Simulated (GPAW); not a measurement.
Entries from a set of simulations; values are calculated unless marked as measured.

## The basis that the transmission of CO in line between two Li chains needs

The cell holds 12 atoms: 10 Li, 1 C and 1 O. Its edges and angles: a = 9.000 Å, b = 9.000 Å, c = 31.547 Å, α = 90.0°, β = 90.0°, γ = 90.0°. Regions: left lead, 5 atoms (5 Li); channel, 2 atoms (1 C and 1 O); right lead, 5 atoms (5 Li). Vacuum lies along a and b. The structure is stacked along c, and the current runs across the ab planes.

* method: GPAW LCAO, PAW setups; Landauer transmission from Green's functions with principal layers (ASE), zero bias (and 1 further level or step)
* program: GPAW 26.7.0
* settings of one run: DZP basis, PBE, grid spacing 0.18 Å, smearing width 0.1 eV, energies (-2, 2, 0.05) eV, broadening 0.0001 eV, 1×1×3 SCF mesh, 13 k-points along the leads, period 8.85 Å, temperature 500 K, bias (0.1, 0.2, 0.5, 1, 1.5, 2) V
* cost: 6 runs, 3.4 min in all on 1 thread of Arm Neoverse V1, shared host (the runs of this entry)
* notes: The geometry was built from estimated bond lengths and not relaxed, so the numbers describe this model structure. The currents use the zero-bias T(E) throughout, which holds only while the bias is small against the distance to the nearest feature.
* conductance: 8.2e-4 G₀
* transmission at the Fermi level, mean of the spins: 8.3e-4
* thermopower: 16.5 μV/K

In the dzp basis the junction conducts 8.2e-4 G₀ at 500 K, with T = 8.3e-4 a spin at the Fermi level; no smaller basis tried comes within 10 % of that conductance. The junction is in the tunnelling regime at the Fermi level.

[Hosts, paths, dates, database ids (printed as entryN), source tags and the programs' standing remarks are cut or masked in the printed files.]
